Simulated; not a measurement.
Records of electronic-structure calculations.

**Stretching the linear Co chain**

The cell holds 1 atom: 1 Co. Its edges and angles: a = 7.500 Å, b = 7.500 Å, c = 2.224 Å, α = 90.0°, β = 90.0°, γ = 90.0°. Vacuum lies along a and b. The structure's axis is c.

| Item | Value |
| --- | --- |
| method | DFT PBE, plane waves, PAW; relaxation of a chain's period (and 1 further level or step) |
| program | unnamed code |
| settings of one run | cutoff 420 eV, 1×1×35 k-mesh, Fermi-Dirac occupations, smearing width 0.05 eV, collinear spin, starting moments 2 μB |
| cost | 11 runs, 6.8 min in all on 4 threads of Arm Neoverse V1, shared host (the runs of this entry) |
| notes | The run is spin-polarised, with a total moment of 2.25 μB a cell (absolute 2.27). Values taken over the cell’s volume include its vacuum. No search over magnetic orders was made; another may lie lower. For the perfect chain only parallel moments were started; its antiparallel and spiral orders were not tested. The lead’s cell of one atom keeps the chain straight and evenly spaced; a zigzag or dimerised form may lie lower. |
| relaxed cell length | 2.224 Å |
| conductance at period × 0.88 | 3.51 G₀ |
| conductance at period × 1.0 | 2.50 G₀ |
| conductance at period × 1.13 | 1.54 G₀ |
| conductance at period × 1.3 | 1.50 G₀ |
| absolute moment at period × 0.88 | 2.12 μB |
| absolute moment at period × 1.0 | 2.29 μB |
| absolute moment at period × 1.3 | 2.41 μB |

The conductance goes from 3.51 G₀ at the shortest period to 1.50 G₀ at the longest, as band edges move through the Fermi level. Transport is coherent and elastic here: the atoms are frozen, so scattering by vibrations plays no part.

[Hosts, paths, dates, database ids (printed as entryN), source tags and the programs' standing remarks are cut or masked in the printed files.]
